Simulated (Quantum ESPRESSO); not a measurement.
# The valence band of AuCu3 as photoemission sees it, part 2 of 11

Aim: the valence spectrum of AuCu3 from He I to hard X-rays, and which orbitals make each feature. Spin–orbit coupling is left out of the bands throughout.

Quantum ESPRESSO 7.5; DFT, LDA, plane waves, ultrasoft GBRV pseudopotentials, scalar-relativistic (the session's first sound run).

So far. Step 2 (The base run: self-consistent run): The run ends at a pressure of -9.32 GPa.

## (3) The base run: levels for the DOS

The levels for the density of states are solved on the fixed potential, without another SCF cycle.

The input, nscf.in:

```
&control
  calculation = 'nscf'
  prefix = 'pes'
  outdir = './tmp'
  pseudo_dir = './pp'
  verbosity = 'high'
/
&system
  ibrav = 0
  nat = 4
  ntyp = 2
  ecutwfc = 40.0
  ecutrho = 200.0
  occupations = 'smearing'
  nbnd = 46
  smearing = 'fd'
  degauss = 0.00367
/
&electrons
  conv_thr = 2.4e-08
  mixing_beta = 0.5
  electron_maxstep = 120
  diago_full_acc = .true.
/
ATOMIC_SPECIES
Au 196.9666 au_lda_v1.uspp.F.UPF
Cu 63.5460 cu_lda_v1.2.uspp.F.UPF
CELL_PARAMETERS angstrom
 3.740000000 0.000000000 0.000000000
 0.000000000 3.740000000 0.000000000
 0.000000000 0.000000000 3.740000000
ATOMIC_POSITIONS crystal
Au 0.000000000 0.000000000 0.000000000
Cu 0.500000000 0.500000000 0.000000000
Cu 0.500000000 0.000000000 0.500000000
Cu 0.000000000 0.500000000 0.500000000
K_POINTS automatic
14 14 14 0 0 0
```

The run is started by

```bash
$ OMP_NUM_THREADS=1 mpirun -n 4 pw.x -nk 4 -in nscf.in > nscf.out
```

The log of the run:

```text
[banner, memory and clock lines left out]
Program PWSCF v.7.5 starts

          URL

     Atomic positions and unit cell read from directory:
     ./tmp/pes.save/

     Message from routine setup:
     using ibrav=0 with symmetry is DISCOURAGED, use correct ibrav instead

     G-vector sticks info

     bravais-lattice index     =            0
     lattice parameter (alat)  =       7.0676  a.u.
     unit-cell volume          =     353.0298 (a.u.)^3
     number of atoms/cell      =            4
     number of atomic types    =            2
     number of electrons       =        68.00
     number of Kohn-Sham states=           46
     kinetic-energy cutoff     =      40.0000  Ry
     charge density cutoff     =     200.0000  Ry
     Exchange-correlation= SLA  PZ   NOGX NOGC
                           (   1   1   0   0   0   0   0)

     celldm(1)=   7.067576  celldm(2)=   0.000000  celldm(3)=   0.000000
     celldm(4)=   0.000000  celldm(5)=   0.000000  celldm(6)=   0.000000

     crystal axes: (cart. coord. in units of alat)
               a(1) = (   1.000000   0.000000   0.000000 )
               a(2) = (   0.000000   1.000000   0.000000 )
               a(3) = (   0.000000   0.000000   1.000000 )

     reciprocal axes: (cart. coord. in units 2 pi/alat)
               b(1) = (  1.000000  0.000000  0.000000 )
               b(2) = (  0.000000  1.000000  0.000000 )
               b(3) = (  0.000000  0.000000  1.000000 )

     PseudoPot. # 1 for Au read from file:
     ./pp/au_lda_v1.uspp.F.UPF
     Pseudo is Ultrasoft + core correction, Zval = 11.0
     Generated by new atomic code, or converted to UPF format
     Using radial grid of  985 points,  7 beta functions with:
                l(1) =   0
                l(2) =   0
                l(3) =   1
                l(4) =   1
                l(5) =   2
                l(6) =   2
                l(7) =   3
     Q(r) pseudized with  6 coefficients,  rinner =    1.900   1.900   1.900
                                                       1.900   1.900   1.900
                                                       1.900

     PseudoPot. # 2 for Cu read from file:
     ./pp/cu_lda_v1.2.uspp.F.UPF
     Pseudo is Ultrasoft + core correction, Zval = 19.0
     Generated by new atomic code, or converted to UPF format
     Using radial grid of  867 points,  6 beta functions with:
                l(1) =   0
                l(2) =   0
                l(3) =   1
                l(4) =   1
                l(5) =   2
                l(6) =   2
     Q(r) pseudized with  8 coefficients,  rinner =    1.150   1.150   1.150
                                                       1.150   1.150

     atomic species   valence    mass     pseudopotential
     Au               11.00   196.96660     Au( 1.00)
     Cu               19.00    63.54600     Cu( 1.00)

     48 Sym. Ops., with inversion, found

                                    s                        frac. trans.

      isym =  1     identity

 cryst.   s( 1) = (     1          0          0      )
                  (     0          1          0      )
                  (     0          0          1      )

 cart.    s( 1) = (  1.0000000  0.0000000  0.0000000 )
                  (  0.0000000  1.0000000  0.0000000 )
                  (  0.0000000  0.0000000  1.0000000 )

      isym =  2     180 deg rotation - cart. axis [0,0,1]

 cryst.   s( 2) = (    -1          0          0      )
                  (     0         -1          0      )
                  (     0          0          1      )

 cart.    s( 2) = ( -1.0000000  0.0000000  0.0000000 )
                  (  0.0000000 -1.0000000  0.0000000 )
                  (  0.0000000  0.0000000  1.0000000 )

      isym =  3     180 deg rotation - cart. axis [0,1,0]

 cryst.   s( 3) = (    -1          0          0      )
                  (     0          1          0      )
                  (     0          0         -1      )

 cart.    s( 3) = ( -1.0000000  0.0000000  0.0000000 )
                  (  0.0000000  1.0000000  0.0000000 )
                  (  0.0000000  0.0000000 -1.0000000 )

      isym =  4     180 deg rotation - cart. axis [1,0,0]

 cryst.   s( 4) = (     1          0          0      )
                  (     0         -1          0      )
                  (     0          0         -1      )

 cart.    s( 4) = (  1.0000000  0.0000000  0.0000000 )
                  (  0.0000000 -1.0000000  0.0000000 )
                  (  0.0000000  0.0000000 -1.0000000 )

      isym =  5     180 deg rotation - cart. axis [1,1,0]

 cryst.   s( 5) = (     0          1          0      )
[...]
cart.    s( 5) = (  0.0000000  1.0000000  0.0000000 )
[...]
isym =  6     180 deg rotation - cart. axis [1,-1,0]

 cryst.   s( 6) = (     0         -1          0      )
[...]
cart.    s( 6) = (  0.0000000 -1.0000000  0.0000000 )
[...]
isym =  7      90 deg rotation - cart. axis [0,0,-1]

 cryst.   s( 7) = (     0         -1          0      )
[...]
cart.    s( 7) = (  0.0000000  1.0000000  0.0000000 )
[...]
isym =  8      90 deg rotation - cart. axis [0,0,1]

 cryst.   s( 8) = (     0          1          0      )
[...]
cart.    s( 8) = (  0.0000000 -1.0000000  0.0000000 )
[...]
isym =  9     180 deg rotation - cart. axis [1,0,1]

 cryst.   s( 9) = (     0          0          1      )
[...]
cart.    s( 9) = (  0.0000000  0.0000000  1.0000000 )
[...]
isym = 10     180 deg rotation - cart. axis [-1,0,1]

 cryst.   s(10) = (     0          0         -1      )
[...]
cart.    s(10) = (  0.0000000  0.0000000 -1.0000000 )
[...]
isym = 11      90 deg rotation - cart. axis [0,1,0]

 cryst.   s(11) = (     0          0         -1      )
[...]
cart.    s(11) = (  0.0000000  0.0000000  1.0000000 )
[...]
isym = 12      90 deg rotation - cart. axis [0,-1,0]

 cryst.   s(12) = (     0          0          1      )
[...]
cart.    s(12) = (  0.0000000  0.0000000 -1.0000000 )
[...]
isym = 13     180 deg rotation - cart. axis [0,1,1]

 cryst.   s(13) = (    -1          0          0      )
[...]
cart.    s(13) = ( -1.0000000  0.0000000  0.0000000 )
[...]
isym = 14     180 deg rotation - cart. axis [0,1,-1]

 cryst.   s(14) = (    -1          0          0      )
[...]
cart.    s(14) = ( -1.0000000  0.0000000  0.0000000 )
[...]
Computing kpt #:    30  of    30 on this pool

     ethr =  3.53E-11,  avg # of iterations = 41.9

     End of band structure calculation

          k = 0.0000 0.0000 0.0000 (  1503 PWs)   bands (ev):

   -95.8855 -95.8766 -95.8766 -53.7512 -53.7512 -53.7512 -53.7244 -53.7244
   -53.7244 -53.6993 -53.6993 -53.6993   5.9160   9.2312   9.2312  10.0596
    10.0596  10.0596  11.0595  12.5223  12.5223  12.5223  13.3998  13.3998
    13.9983  14.0511  14.0511  14.1562  14.1562  14.1562  14.3044  14.3044
    14.3044  16.8774  16.8774  16.8774  21.7278  23.1877  23.1877  26.6215
    26.6215  26.6215  28.5383  28.5383  28.5383  33.7833

     occupation numbers
     1.0000   1.0000   1.0000   1.0000   1.0000   1.0000   1.0000   1.0000
     1.0000   1.0000   1.0000   1.0000   1.0000   1.0000   1.0000   1.0000
     1.0000   1.0000   1.0000   1.0000   1.0000   1.0000   1.0000   1.0000
     1.0000   1.0000   1.0000   1.0000   1.0000   1.0000   1.0000   1.0000
     1.0000   0.0000   0.0000   0.0000   0.0000   0.0000   0.0000   0.0000
     0.0000   0.0000   0.0000   0.0000   0.0000   0.0000

          k = 0.0000 0.0000 0.0714 (  1499 PWs)   bands (ev):

   -95.8854 -95.8767 -95.8766 -53.7509 -53.7509 -53.7506 -53.7245 -53.7245
   -53.7244 -53.6999 -53.6996 -53.6996   5.9781   9.2552   9.2615  10.0725
    10.0752  10.0752  11.0750  12.5051  12.5347  12.5347  13.3784  13.4073
    13.9814  14.0238  14.0352  14.0705  14.0705  14.1563  14.2153  14.2153
    14.3043  16.5011  17.0815  17.0815  21.9130  23.1620  23.4972  26.5223
    26.5919  26.5919  28.1873  28.3997  28.3997  33.6748

     occupation numbers
     1.0000   1.0000   1.0000   1.0000   1.0000   1.0000   1.0000   1.0000
[...]
0.0000   0.0000   0.0000   0.0000   0.0000   0.0000

          k = 0.0000 0.0000 0.1429 (  1478 PWs)   bands (ev):

[...]
26.3501  26.3501  27.3830  28.2630  28.2630  33.4295

     occupation numbers
[...]
0.0000   0.0000   0.0000   0.0000   0.0000   0.0000

          k = 0.0000 0.0000 0.2143 (  1494 PWs)   bands (ev):

[...]
25.7324  25.9795  26.6093  28.5010  28.5010  33.1555

     occupation numbers
[...]
0.0000   0.0000   0.0000   0.0000   0.0000   0.0000

          k = 0.0000 0.0000 0.2857 (  1502 PWs)   bands (ev):

[...]
25.3918  25.7156  27.7295  29.0729  29.0729  32.9119

     occupation numbers
[...]
0.0000   0.0000   0.0000   0.0000   0.0000   0.0000

          k = 0.0000 0.0000 0.3571 (  1518 PWs)   bands (ev):

[...]
24.6267  25.5208  29.4910  29.8611  29.8611  32.7259

     occupation numbers
[...]
0.0000   0.0000   0.0000   0.0000   0.0000   0.0000

          k = 0.0000 0.0000 0.4286 (  1502 PWs)   bands (ev):

[...]
23.9764  25.4052  30.8029  30.8029  31.2085  32.6106

     occupation numbers
[...]
0.0000   0.0000   0.0000   0.0000   0.0000   0.0000

          k = 0.0000 0.0000-0.5000 (  1510 PWs)   bands (ev):

[...]
23.4959  25.3671  31.8017  31.8017  31.9171  31.9171

     occupation numbers
[...]
0.0000   0.0000   0.0000   0.0000   0.0000   0.0000

          k = 0.0000 0.0714 0.0714 (  1498 PWs)   bands (ev):

[...]
occupation numbers
[...]
k = 0.0000 0.0714 0.1429 (  1490 PWs)   bands (ev):

[...]
occupation numbers
[...]
k = 0.0000 0.0714 0.2143 (  1487 PWs)   bands (ev):

[...]
occupation numbers
[...]
k = 0.0000 0.0714 0.2857 (  1496 PWs)   bands (ev):

[...]
occupation numbers
[...]
k = 0.0000 0.0714 0.3571 (  1503 PWs)   bands (ev):

[...]
occupation numbers
[...]
k = 0.0000 0.0714 0.4286 (  1497 PWs)   bands (ev):

[...]
occupation numbers
[...]
k = 0.0000 0.0714-0.5000 (  1504 PWs)   bands (ev):

[...]
occupation numbers
[...]
k = 0.0000 0.1429 0.1429 (  1496 PWs)   bands (ev):

[...]
occupation numbers
[...]
k = 0.0000 0.1429 0.2143 (  1495 PWs)   bands (ev):

[...]
k = 0.0000 0.1429 0.2857 (  1501 PWs)   bands (ev):

[...]
k = 0.0000 0.1429-0.5000 (  1504 PWs)   bands (ev):

[...]
k = 0.0000 0.2143-0.5000 (  1514 PWs)   bands (ev):

[...]
k = 0.0000 0.2857-0.5000 (  1514 PWs)   bands (ev):

[...]
k = 0.0000 0.3571-0.5000 (  1520 PWs)   bands (ev):

[...]
k = 0.0000 0.4286-0.5000 (  1508 PWs)   bands (ev):

[...]
k = 0.0000-0.5000-0.5000 (  1516 PWs)   bands (ev):

[...]
k = 0.0714 0.0714-0.5000 (  1502 PWs)   bands (ev):

[...]
k = 0.0714 0.1429-0.5000 (  1508 PWs)   bands (ev):

[...]
k = 0.0714 0.2143-0.5000 (  1512 PWs)   bands (ev):

[...]
k = 0.0714 0.2857-0.5000 (  1514 PWs)   bands (ev):

[...]
k = 0.0714 0.3571-0.5000 (  1520 PWs)   bands (ev):

[...]
k = 0.0714 0.4286-0.5000 (  1520 PWs)   bands (ev):

[...]
k = 0.0714-0.5000-0.5000 (  1516 PWs)   bands (ev):

[...]
k = 0.1429 0.1429 0.3571 (  1514 PWs)   bands (ev):

[...]
k = 0.1429 0.1429 0.4286 (  1507 PWs)   bands (ev):

[...]
occupation numbers
[...]
k = 0.1429 0.1429-0.5000 (  1510 PWs)   bands (ev):

[...]
occupation numbers
[...]
k = 0.1429 0.2143 0.2143 (  1503 PWs)   bands (ev):

[...]
occupation numbers
[...]
k = 0.1429 0.2143 0.2857 (  1507 PWs)   bands (ev):

[...]
occupation numbers
[...]
k = 0.1429 0.2143 0.3571 (  1510 PWs)   bands (ev):

[...]
26.8693  27.8524  28.3270  29.2098  30.2895  30.7023

     occupation numbers
[...]
0.0000   0.0000   0.0000   0.0000   0.0000   0.0000

          k = 0.1429 0.2143 0.4286 (  1509 PWs)   bands (ev):

[...]
27.0716  27.3907  27.7987  28.8228  31.2249  31.8809

     occupation numbers
[...]
0.0000   0.0000   0.0000   0.0000   0.0000   0.0000

          k = 0.1429 0.2143-0.5000 (  1514 PWs)   bands (ev):

[...]
26.8271  27.0322  27.8438  28.4857  31.6550  32.6374

     occupation numbers
[...]
0.0000   0.0000   0.0000   0.0000   0.0000   0.0000

          k = 0.1429 0.2857 0.2857 (  1514 PWs)   bands (ev):

[...]
28.1315  28.1410  28.4563  28.4969  29.8824  31.2124

     occupation numbers
[...]
1.0000   1.0000   1.0000   1.0000   1.0000   1.0000   1.0000   1.0000
     1.0000   1.0000   1.0000   1.0000   1.0000   1.0000   1.0000   1.0000
     1.0000   0.0793   0.0011   0.0000   0.0000   0.0000   0.0000   0.0000
     0.0000   0.0000   0.0000   0.0000   0.0000   0.0000

          k = 0.1429 0.2857 0.3571 (  1510 PWs)   bands (ev):

   -95.8820 -95.8788 -95.8778 -53.7503 -53.7418 -53.7369 -53.7307 -53.7261
   -53.7215 -53.7135 -53.7057 -53.7003   8.3328   9.6837   9.9805  10.3285
    10.5338  10.7530  11.3646  12.1228  12.3487  12.3867  12.5975  12.6892
    12.8004  13.0300  13.2129  13.3405  13.4102  13.8108  13.9260  13.9582
    13.9626  15.1374  16.4739  18.9514  19.9674  22.5743  24.1291  25.7470
    27.4023  28.1806  28.6174  29.6380  3
```

The job ended after 25 s (4 MPI ranks of Intel Xeon at 2.60GHz (Ice Lake), shared host; 1.7 min of CPU time).

Numbers from this step:

```
Fermi energy : 15.71 eV
```

(Continued in part 3 of 11.)

[Logs are printed without paths, hosts, clocks, repeated set-up lines and the standing remarks that a program may print on its own settings, such as how far it seeks lower states.]

[Hosts, paths, dates, database ids (printed as entryN), source tags and the programs' standing remarks are cut or masked in the printed files.]

[Maps of the electrostatic potential energy from the unnamed code leave out the sawtooth potential of an applied field or a dipole correction, so their vacuum need not be flat; work functions include it.]

[Peak lists hold at most the 14 tallest peaks of each spectrum; further lines can be left out.]
